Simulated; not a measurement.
# Σ5 (001) twist boundary in Ge (77 atoms): cheaper and dearer calculations compared, part 2 of 3

One fixed geometry of Σ5 (001) twist boundary in Ge (77 atoms) is solved on a ladder of settings. A setting counts as converged where the r.m.s. difference of forces stays under 1 % of the r.m.s. force.

Kohn-Sham DFT, PBE, PAW (set soft_2), plane waves.

The cell: 77 Ge. The host structure and its lattice constant were typed by rule, without a check against the phase diagram.

So far. Step 3 (Cutoff 350 eV): Forces differ from the reference by 0.82 meV/Å r.m.s., 0.24 % of their size, well within a tolerance of 1 %; the energy by +9.1 meV/atom and the pressure by +0.033 GPa. Step 4 (Functional r2SCAN (500 eV)): Forces differ from the reference by 62 meV/Å r.m.s., 18 % of their size; the pressure by -2.7 GPa. It took 2.7 min and 11 cycles; the reference's time can't be set against it, since the two runs asked for unlike analyses.

**5. Cutoff 500 eV**

The basis is enlarged, to see how much basis error the reference still holds. It goes from 420 to 500 eV.

This step: Kohn-Sham DFT, PBE, PAW (set soft_2), plane waves.

The input, input.yaml:

```yaml
crystal:
  lattice:
    - [8.94608, 0.0, 0.0]
    - [0.0, 8.94608, 0.0]
    - [0.0, 0.0, 22.5646]
  atoms:
    [... the 77 atom lines of step 2 ...]
kpoints:
  mp_grid: { grid: [2, 2, 1] }
hamiltonian:
  xc: pbe
scf:
  occupations: { method: gaussian, width: 0.05 }
output:
  forces: true
  stress: true
  populations: true
  dos:
    method: { smearing: { sigma: 0.1 } }
    de: 0.1
    projected:
      site_lists:
        Ge: [Ge]
        lower_grain: [0, 1, 2, 3, 4, 5, 6, 7, 8, 9, 10, 11, 12, 13, 14, 15, 16, 17, 18, 19, 20, 21, 22, 23, 24, 25, 26, 27, 28, 29, 30, 31, 32, 33, 34, 35, 36, 37, 38, 39]
        upper_grain: [40, 41, 42, 43, 44, 45, 46, 47, 48, 49, 50, 51, 52, 53, 54, 55, 56, 57, 58, 59, 60, 61, 62, 63, 64, 65, 66, 67, 68, 69, 70, 71, 72, 73, 74, 75, 76]
  eigenvalues: true
basis:
  ecutwfc: "500 eV"
```

On the command line:

```
dft run input.yaml --threads 8 --pin off --max-ram 15872MiB --backend cpu --events-out ev --progress --plain --runs-dir out
```

Numbers of over 12 decimals in the logs are rounded to 6 here.

What it wrote:

```text
[...]
Crystal: 77 atoms, lattice volume = 1805.898 Å³
Basis set: ecut = 500 eV, 45799 PW (Γ), exchange–correlation on 144×144×360 points (8 copies of the dense FFT grid, shifted against one another)
Bands: 647, of which v1, the nominal top of the filled ones, is band 539 counted from 1 (538 counted from 0)
Symmetry: 1 space group operations
[...]
k-points: 4
[...]
SCF iter   1: F=—  HF=-330694.891513 eV  |F-HF|=—  |Δ(HF+E_count)|=         —  Δρ=2.88e-3  dr2=4.46e-1  ethr=1.77e-3  ⟨swp⟩=6.0  Hψ=9207  notcnv=0  defer=2
[...]
SCF iter  10: F=—  HF=-330694.799875 eV  |F-HF|=—  |Δ(HF+E_count)|=   1.24e-7  Δρ=1.61e-6  dr2=1.35e-7  ethr=6.08e-11  ⟨swp⟩=2.0  Hψ=3532  notcnv=0  defer=394
SCF iter  11: F=-330694.799875 eV  HF=-330694.799875 eV  |F-HF|=1.39e-8  |Δ(HF+E_count)|=   6.40e-9  Δρ=7.29e-7  dr2=2.40e-8  ethr=9.28e-12  ⟨swp⟩=8.0  Hψ=10958  notcnv=0
SCF 1 converged in 11 iterations: F = -330694.799875 eV  dr2 = 2.40e-8
[...]
SCF converged after 11 iterations
Free energy (F): -330694.799875 eV
[...]
Internal energy: -330694.770208 eV  (E = F + TS)
E sigma→0 (E₀):  -330694.785042 eV
Entropy (-TS):   -0.029668 eV (-0.385 meV/atom)
Fermi energy:    7.979588 eV
[...]
Σ components = -330694.799875   (vs F -330694.799875, Δ=0.00e0)
--- Forces (eV/Å), atoms counted from 1 ---
  atom   1  Ge     0.69044127    -0.48789927     0.17437611
  atom   2  Ge    -0.01267877    -0.11330179     0.12883664
  atom   3  Ge    -0.47914540     0.77109067    -0.43599600
  atom   4  Ge     0.21095049    -0.23106848    -0.17573366
[...]
atom  77  Ge     0.45109480     0.49187651     1.30497609
  max |Σ_I F_I| component: 5.88e-6 eV/Å
--- Stress (GPa, compression-positive) ---
        4.125654       0.069616       0.837094
        0.069616       3.843121      -0.420458
        0.837094      -0.420458       6.118521
  P = ⅓ Tr σ = 4.6958 GPa (46.958 kbar)
--- Band table (eV) ---
[...]
--- Löwdin populations: 77 sites ---
  site symbol       q [e]
     0     Ge     13.9899
     1     Ge     13.9855
     2     Ge     14.0275
[...]
76     Ge     13.9424
  spilling = 0.001680 (of n_electrons = 1078.000000)
```

It took 2 min on 8 threads of Intel Xeon Platinum 8488C (Sapphire Rapids), shared host; peak memory 13 GiB; 14 min of CPU time.

Forces differ from the reference by 0.05 meV/Å r.m.s., 0.015 % of their size, well within a tolerance of 1 %; the energy by -0.95 meV/atom.

**6. Support functions low**

With localised support functions most steps grow linearly with size, though the diagonalisation grows faster unless the density matrix is cut; this run measures error and cost at this size. The level low gives here a grid of 48×48×108 points and a radius of 4.25 Å.

This step: Kohn-Sham DFT, PBE, PAW (set soft_2), localised support functions (low).

input.yaml, the sections that differ from step 5:

```yaml
scf:
  occupations: { method: gaussian, width: 0.05 }
  eigensolver: { kind: { support_functions: { accuracy: low } } }
  mixing: { beta: 0.2 }
  max_iter: 150
output:
  forces: true
  stress: true
  eigenvalues: true
# crystal, kpoints, hamiltonian: as in step 5
# basis: removed
```

What it wrote:

```text
Warning: scf.eigensolver.kind.support_functions: disabling space-group detection — the functions' gradient is summed over unrotated k-points, so no spatial operation reduces the k-mesh or symmetrises the density; time reversal is kept, so that k and −k are solved as one point where they differ and the mesh holds both, and exact exchange and, on two spinor components, a DFT+U term hold to it where the run has them: [...]
settings of this run that can trade accuracy for cost: scf.eigensolver.kind.support_functions; scf.eigensolver.kind.support_functions.accuracy: low [...]
[...]
Crystal: 77 atoms, lattice volume = 1805.898 Å³
Basis set: ecut = 420 eV, 35251 PW (Γ), exchange–correlation on 128×128×320 points (8 copies of the dense FFT grid, shifted against one another)
Bands: 647, of which v1, the nominal top of the filled ones, is band 539 counted from 1 (538 counted from 0)
Symmetry: 1 space group operations
k-points: 4
[...]
Eigensolver: Support functions (low, 48×48×108 points, laid for a spacing of at most 0.228497 Å, radius 4.246032 Å, up to 4.268029 Å in less dense regions, 1 species' potentials softened for the grid, 1 wholly corrected for its errors in the mean over positions, 1 with the egg-box correction, energy correction by stochastic trace)
[...]
SCF iter   1: F=—  HF=-330678.476505 eV  |F-HF|=—  |Δ(HF+E_count)|=         —  Δρ=2.77e-2  dr2=1.32e1  ethr=1.00e-1
[...]
SCF iter  14: F=—  HF=-330694.805165 eV  |F-HF|=—  |Δ(HF+E_count)|=   1.08e-3  Δρ=2.92e-5  dr2=2.04e-5  ethr=4.39e-9  κ⁻¹=1.1e-5(r=7)
SCF iter  15: F=-330694.806083 eV  HF=-330694.806075 eV  |F-HF|=8.52e-6  |Δ(HF+E_count)|=   9.10e-4  Δρ=1.86e-5  dr2=8.18e-6  ethr=1.89e-9
SCF 1 converged in 15 iterations: F = -330694.827521 eV  dr2 = 8.18e-6
[...]
SCF converged after 15 iterations
Stability not checked: this state was not tested for a lower state beside it, because the mixer in use, unlike msr1, does not test its closes by its own steps (another_mixer; see scf.mixing.algorithm and scf.lower_state_search)
Free energy (F): -330694.827521 eV
[...]
Internal energy: -330694.797897 eV  (E = F + TS)
E sigma→0 (E₀):  -330694.812709 eV
Entropy (-TS):   -0.029624 eV (-0.385 meV/atom)
Fermi energy:    7.979841 eV
[...]
Σ components = -330694.827521   (vs F -330694.827521, Δ=0.00e0)
--- Forces (eV/Å), atoms counted from 1 ---
  atom   1  Ge     0.69035639    -0.48769301     0.17460228
  atom   2  Ge    -0.01274716    -0.11290916     0.12902343
  atom   3  Ge    -0.47892382     0.77072171    -0.43550939
  atom   4  Ge     0.21079843    -0.23099179    -0.17593448
[...]
atom  77  Ge     0.45145903     0.49161697     1.30424776
  max |Σ_I F_I| component: 3.30e-3 eV/Å
--- Stress (GPa, compression-positive) ---
        4.126758       0.069726       0.837472
        0.069726       3.844374      -0.420298
        0.837472      -0.420298       6.122679
  P = ⅓ Tr σ = 4.6979 GPa (46.979 kbar)
--- Band table (eV) ---
[...]
```

Run time: 2.5 min. Hardware: 8 threads; peak memory 3.8 GiB.

The program notes that the band table was not solved further than the SCF left it and it switched symmetry off.

Keys that differ from the reference: support_functions.accuracy = "low", scf.max_iter = 150 and scf.mixing.beta = 0.2.

Forces differ from the reference by 0.24 meV/Å r.m.s., 0.071 % of their size, well within a tolerance of 1 %; the energy by -1.3 meV/atom. It took 2.5 min and 15 cycles; the reference's time can't be set against it, since the two runs asked for unlike analyses.

**7. Γ point alone**

Dropping to Γ tests how far the cell itself samples the zone.

This step: Kohn-Sham DFT, PBE, PAW (set soft_2), plane waves.

input.yaml, the sections that differ from step 6:

```yaml
kpoints:
  mp_grid: { grid: [1, 1, 1] }
scf:
  occupations: { method: gaussian, width: 0.05 }
output:
  forces: true
  stress: true
  populations: intrinsic
  dos:
    method: { smearing: { sigma: 0.1 } }
    de: 0.1
    projected:
      site_lists:
        Ge: [Ge]
        lower_grain: [0, 1, 2, 3, 4, 5, 6, 7, 8, 9, 10, 11, 12, 13, 14, 15, 16, 17, 18, 19, 20, 21, 22, 23, 24, 25, 26, 27, 28, 29, 30, 31, 32, 33, 34, 35, 36, 37, 38, 39]
        upper_grain: [40, 41, 42, 43, 44, 45, 46, 47, 48, 49, 50, 51, 52, 53, 54, 55, 56, 57, 58, 59, 60, 61, 62, 63, 64, 65, 66, 67, 68, 69, 70, 71, 72, 73, 74, 75, 76]
  eigenvalues: true
# crystal, hamiltonian: as in step 6
```

What it wrote:

```text
[...]
Crystal: 77 atoms, lattice volume = 1805.898 Å³
Basis set: ecut = 420 eV, 35251 PW (Γ), exchange–correlation on 120×120×320 points (8 copies of the dense FFT grid, shifted against one another)
Bands: 647, of which v1, the nominal top of the filled ones, is band 539 counted from 1 (538 counted from 0)
Symmetry: 1 space group operations
[...]
k-points: 1
[...]
SCF iter   1: F=—  HF=-330694.450836 eV  |F-HF|=—  |Δ(HF+E_count)|=         —  Δρ=3.79e-3  dr2=9.25e-1  ethr=1.77e-3  ⟨swp⟩=6.0  Hψ=2284  notcnv=0
[...]
SCF iter  12: F=-330694.293432 eV  HF=-330694.293432 eV  |F-HF|=1.48e-8  |Δ(HF+E_count)|=   3.73e-9  Δρ=5.11e-7  dr2=1.89e-8  ethr=9.28e-12  ⟨swp⟩=3.0  Hψ=1342  notcnv=0
SCF 1 converged in 12 iterations: F = -330694.293432 eV  dr2 = 1.89e-8
[...]
SCF converged after 12 iterations
Free energy (F): -330694.293432 eV
[...]
Internal energy: -330694.234318 eV  (E = F + TS)
E sigma→0 (E₀):  -330694.263875 eV
Entropy (-TS):   -0.059114 eV (-0.768 meV/atom)
Fermi energy:    8.003480 eV
[...]
--- Forces (eV/Å), atoms counted from 1 ---
  atom   1  Ge     0.82066505    -0.53687669     0.26329497
  atom   2  Ge    -0.07081779    -0.14585912     0.15117414
  atom   3  Ge    -0.53569046     0.85240149    -0.38784314
  atom   4  Ge     0.15767309    -0.26571735    -0.20875262
  atom   5  Ge    -0.00480029     0.07139366     0.15581221
  atom   6  Ge    -0.00632321     0.23968921    -0.19780566
  atom   7  Ge    -0.04238185    -0.06343324     0.53216049
  atom   8  Ge     0.03561421     0.08530369    -0.07689473
  atom   9  Ge    -0.21519753    -0.39638468    -1.58677829
  atom  10  Ge     0.15242001     0.03901570    -0.37512649
  atom  11  Ge    -0.01098696     0.04673116     0.09911295
  atom  12  Ge    -0.27573283     0.37382128     0.24422981
  atom  13  Ge    -0.15729517    -0.11930408    -0.00115259
  atom  14  Ge     0.16172564    -0.02699548    -0.12068495
[...]
atom  76  Ge     0.29930725    -0.69900199    -0.28053553
  atom  77  Ge     0.50946452     0.57132808     1.19057766
  max |Σ_I F_I| component: 4.43e-6 eV/Å
--- Stress (GPa, compression-positive) ---
        5.584870       0.235926       0.737817
        0.235926       4.997004      -0.429151
        0.737817      -0.429151       6.099019
  P = ⅓ Tr σ = 5.5603 GPa (55.603 kbar)
--- Band table (eV) ---
[...]
--- intrinsic populations: 77 sites ---
  site symbol       q [e]
     0     Ge     14.0601
     1     Ge     14.0198
     2     Ge     14.0702
[...]
76     Ge     13.9729
  spilling = 0.000000 (of n_electrons = 1078.000000)
```

It took 17 s on 8 threads; peak memory 3 GiB.

Forces differ from the reference by 82 meV/Å r.m.s., 24 % of their size, far over a tolerance of 1 %; the energy by +5.6 meV/atom and the pressure by +0.86 GPa. The setting is coarser than the default on purpose.

**8. Support functions medium**

The level medium is asked for. Here it resolves to the same grid and radius as in the run with support functions low, so the basis is not new.

This step: Kohn-Sham DFT, PBE, PAW (set soft_2), localised support functions (medium).

input.yaml, the sections that differ from step 7:

```yaml
kpoints:
  mp_grid: { grid: [2, 2, 1] }
scf:
  occupations: { method: gaussian, width: 0.05 }
  eigensolver: { kind: { support_functions: { accuracy: medium } } }
  mixing: { beta: 0.2 }
  max_iter: 150
output:
  forces: true
  stress: true
  eigenvalues: true
# crystal, hamiltonian: as in step 7
```

What it wrote:

```text
[...]
Crystal: 77 atoms, lattice volume = 1805.898 Å³
Basis set: ecut = 420 eV, 35251 PW (Γ), exchange–correlation on 128×128×320 points (8 copies of the dense FFT grid, shifted against one another)
Bands: 647, of which v1, the nominal top of the filled ones, is band 539 counted from 1 (538 counted from 0)
Symmetry: 1 space group operations
k-points: 4
[...]
Eigensolver: Support functions (medium, 48×48×108 points, laid for a spacing of at most 0.228497 Å, radius 4.246032 Å, up to 4.268029 Å in less dense regions, 1 species' potentials softened for the grid, 1 wholly corrected for its errors in the mean over positions, 1 with the egg-box correction, energy correction by stochastic trace)
[...]
SCF iter   1: F=—  HF=-330678.476505 eV  |F-HF|=—  |Δ(HF+E_count)|=         —  Δρ=2.77e-2  dr2=1.32e1  ethr=1.00e-1
[...]
SCF iter  16: F=—  HF=-330694.806874 eV  |F-HF|=—  |Δ(HF+E_count)|=   7.99e-4  Δρ=1.30e-5  dr2=2.87e-6  ethr=7.59e-10  κ⁻¹=5.1e-5(r=7)
SCF iter  17: F=-330694.807581 eV  HF=-330694.807581 eV  |F-HF|=3.74e-7  |Δ(HF+E_count)|=   7.07e-4  Δρ=9.13e-6  dr2=1.29e-6  ethr=2.66e-10
SCF 1 converged in 17 iterations: F = -330694.827533 eV  dr2 = 1.29e-6
[...]
SCF converged after 17 iterations
[...]
Free energy (F): -330694.827533 eV
[...]
Internal energy: -330694.797908 eV  (E = F + TS)
E sigma→0 (E₀):  -330694.812720 eV
Entropy (-TS):   -0.029624 eV (-0.385 meV/atom)
Fermi energy:    7.979797 eV
[...]
Σ components = -330694.827533   (vs F -330694.827533, Δ=0.00e0)
--- Forces (eV/Å), atoms counted from 1 ---
  atom   1  Ge     0.69040092    -0.48768651     0.17456156
  atom   2  Ge    -0.01277000    -0.11291104     0.12900547
  atom   3  Ge    -0.47895919     0.77064856    -0.43557756
  atom   4  Ge     0.21084625    -0.23100103    -0.17594137
[...]
atom  77  Ge     0.45144868     0.49160456     1.30429469
  max |Σ_I F_I| component: 3.51e-3 eV/Å
--- Stress (GPa, compression-positive) ---
        4.127084       0.069671       0.837435
        0.069671       3.844780      -0.420317
        0.837435      -0.420317       6.122938
  P = ⅓ Tr σ = 4.6983 GPa (46.983 kbar)
--- Band table (eV) ---
[...]
```

It took 2.6 min on 8 threads; peak memory 3.8 GiB; 20 min of CPU time.

Keys that differ from the reference: support_functions.accuracy = "medium", scf.max_iter = 150 and scf.mixing.beta = 0.2.

Forces differ from the reference by 0.22 meV/Å r.m.s., 0.066 % of their size, well within a tolerance of 1 %; the energy by -1.3 meV/atom. It took 2.6 min and 17 cycles; the reference's time can't be set against it, since the two runs asked for unlike analyses.

**9. Functional revPBE**

This functional strengthens the gradient correction of exchange, which tends to weaken binding against PBE.

This step: Kohn-Sham DFT, revPBE, PAW (set soft_2), plane waves.

input.yaml, the sections that differ from step 8:

```yaml
hamiltonian:
  xc: revpbe
scf:
  occupations: { method: gaussian, width: 0.05 }
output:
  forces: true
  stress: true
  populations: true
  dos:
    method: { smearing: { sigma: 0.08 } }
    de: 0.1
    projected:
      site_lists:
        Ge: [Ge]
        lower_grain: [0, 1, 2, 3, 4, 5, 6, 7, 8, 9, 10, 11, 12, 13, 14, 15, 16, 17, 18, 19, 20, 21, 22, 23, 24, 25, 26, 27, 28, 29, 30, 31, 32, 33, 34, 35, 36, 37, 38, 39]
        upper_grain: [40, 41, 42, 43, 44, 45, 46, 47, 48, 49, 50, 51, 52, 53, 54, 55, 56, 57, 58, 59, 60, 61, 62, 63, 64, 65, 66, 67, 68, 69, 70, 71, 72, 73, 74, 75, 76]
  eigenvalues: true
# crystal, kpoints: as in step 8
```

What it wrote:

```text
[...]
Crystal: 77 atoms, lattice volume = 1805.898 Å³
Basis set: ecut = 420 eV, 35251 PW (Γ), exchange–correlation on 120×120×320 points (8 copies of the dense FFT grid, shifted against one another)
Bands: 647, of which v1, the nominal top of the filled ones, is band 539 counted from 1 (538 counted from 0)
Symmetry: 1 space group operations
[...]
k-points: 4
[...]
SCF iter   1: F=—  HF=-331008.345042 eV  |F-HF|=—  |Δ(HF+E_count)|=         —  Δρ=3.29e-3  dr2=4.65e-1  ethr=1.77e-3  ⟨swp⟩=6.0  Hψ=9192  notcnv=0  defer=2
[...]
SCF iter  10: F=—  HF=-331008.246710 eV  |F-HF|=—  |Δ(HF+E_count)|=   1.35e-7  Δρ=1.92e-6  dr2=1.85e-7  ethr=8.01e-11  ⟨swp⟩=2.0  Hψ=4335  notcnv=0  defer=394
SCF iter  11: F=-331008.246710 eV  HF=-331008.246710 eV  |F-HF|=1.81e-8  |Δ(HF+E_count)|=   1.64e-8  Δρ=8.57e-7  dr2=3.69e-8  ethr=9.28e-12  ⟨swp⟩=8.0  Hψ=10946  notcnv=0
SCF 1 converged in 11 iterations: F = -331008.246710 eV  dr2 = 3.69e-8
[...]
SCF converged after 11 iterations
Free energy (F): -331008.246710 eV
[...]
Internal energy: -331008.216927 eV  (E = F + TS)
E sigma→0 (E₀):  -331008.231818 eV
Entropy (-TS):   -0.029783 eV (-0.387 meV/atom)
Fermi energy:    8.076968 eV
[...]
Σ components = -331008.246710   (vs F -331008.246710, Δ=0.00e0)
--- Forces (eV/Å), atoms counted from 1 ---
  atom   1  Ge     0.71304483    -0.51553159     0.16514269
  atom   2  Ge    -0.01301687    -0.11794212     0.13214111
  atom   3  Ge    -0.50151791     0.82465543    -0.46700139
  atom   4  Ge     0.21305049    -0.23109079    -0.18099590
[...]
atom  77  Ge     0.47568570     0.51290702     1.35422681
  max |Σ_I F_I| component: 3.07e-6 eV/Å
--- Stress (GPa, compression-positive) ---
        5.369135       0.085427       0.852084
        0.085427       5.065413      -0.421745
        0.852084      -0.421745       7.367192
  P = ⅓ Tr σ = 5.9339 GPa (59.339 kbar)
--- Band table (eV) ---
[...]
--- Löwdin populations: 77 sites ---
  site symbol       q [e]
     0     Ge     13.9900
     1     Ge     13.9846
     2     Ge     14.0303
[...]
76     Ge     13.9398
  spilling = 0.001714 (of n_electrons = 1078.000000)
```

The job ended after 85 s (8 threads; peak memory 12 GiB; 11 min of CPU time).

Forces differ from the reference by 15 meV/Å r.m.s., 4.5 % of their size; the pressure by +1.2 GPa.

**10. Dispersion D3(BJ)+ATM**

Semilocal functionals miss long-range dispersion, so a term for it is added. Such a term doesn't depend on the density, so the levels stay.

This step: Kohn-Sham DFT, PBE+D3(BJ) with three-body term, PAW (set soft_2), plane waves.

Changes to input.yaml since step 9:

```diff
@@ -10,3 +10,4 @@
 hamiltonian:
-  xc: revpbe
+  xc: pbe
+  dispersion: d3bjatm
 scf:
@@ -18,3 +19,3 @@
   dos:
-    method: { smearing: { sigma: 0.08 } }
+    method: { smearing: { sigma: 0.15 } }
     de: 0.1
```

What it wrote:

```text
[...]
Crystal: 77 atoms, lattice volume = 1805.898 Å³
Basis set: ecut = 420 eV, 35251 PW (Γ), exchange–correlation on 120×120×320 points (8 copies of the dense FFT grid, shifted against one another)
Bands: 647, of which v1, the nominal top of the filled ones, is band 539 counted from 1 (538 counted from 0)
Symmetry: 1 space group operations
[...]
k-points: 4
[...]
SCF iter   1: F=—  HF=-330717.000711 eV  |F-HF|=—  |Δ(HF+E_count)|=         —  Δρ=2.87e-3  dr2=4.45e-1  ethr=1.77e-3  ⟨swp⟩=6.0  Hψ=9191  notcnv=0
[...]
SCF iter  10: F=—  HF=-330716.905869 eV  |F-HF|=—  |Δ(HF+E_count)|=   1.14e-7  Δρ=1.60e-6  dr2=1.33e-7  ethr=5.96e-11  ⟨swp⟩=2.0  Hψ=4220  notcnv=0  defer=394
SCF iter  11: F=-330716.905869 eV  HF=-330716.905869 eV  |F-HF|=1.36e-8  |Δ(HF+E_count)|=   5.41e-9  Δρ=7.39e-7  dr2=2.43e-8  ethr=9.28e-12  ⟨swp⟩=8.0  Hψ=10934  notcnv=0
SCF 1 converged in 11 iterations: F = -330716.905869 eV  dr2 = 2.43e-8
[...]
SCF converged after 11 iterations
Free energy (F): -330716.905869 eV
[...]
Internal energy: -330716.876201 eV  (E = F + TS)
E sigma→0 (E₀):  -330716.891035 eV
Entropy (-TS):   -0.029668 eV (-0.385 meV/atom)
Fermi energy:    7.979880 eV
[...]
Σ components = -330716.905869   (vs F -330716.905869, Δ=0.00e0)
--- Forces (eV/Å), atoms counted from 1 ---
  atom   1  Ge     0.69093391    -0.48622697     0.18706713
  atom   2  Ge    -0.02784624    -0.12203045     0.14855134
  atom   3  Ge    -0.52179789     0.76410164    -0.40547068
  atom   4  Ge     0.23079334    -0.24320960    -0.11664352
[...]
atom  77  Ge     0.45443659     0.49020908     1.28505870
  max |Σ_I F_I| component: 6.58e-6 eV/Å
--- Stress (GPa, compression-positive) ---
        2.305234       0.111014       0.839622
        0.111014       2.021943      -0.435345
        0.839622      -0.435345       4.384007
  P = ⅓ Tr σ = 2.9037 GPa (29.037 kbar)
--- Band table (eV) ---
[...]
--- Löwdin populations: 77 sites ---
  site symbol       q [e]
     0     Ge     13.9899
     1     Ge     13.9855
     2     Ge     14.0275
[...]
76     Ge     13.9424
  spilling = 0.001681 (of n_electrons = 1078.000000)
```

Run time: 78 s. Hardware: 8 threads; peak memory 12 GiB; 9.8 min of CPU time.

Forces differ from the reference by 23 meV/Å r.m.s., 6.8 % of their size; the pressure by -1.8 GPa.

(Continued in part 3 of 3.)

[Logs are printed without paths, hosts, clocks, repeated set-up lines and the standing remarks that a program may print on its own settings, such as how far it seeks lower states.]

[Hosts, paths, dates, database ids (printed as entryN), source tags and the programs' standing remarks are cut or masked in the printed files.]
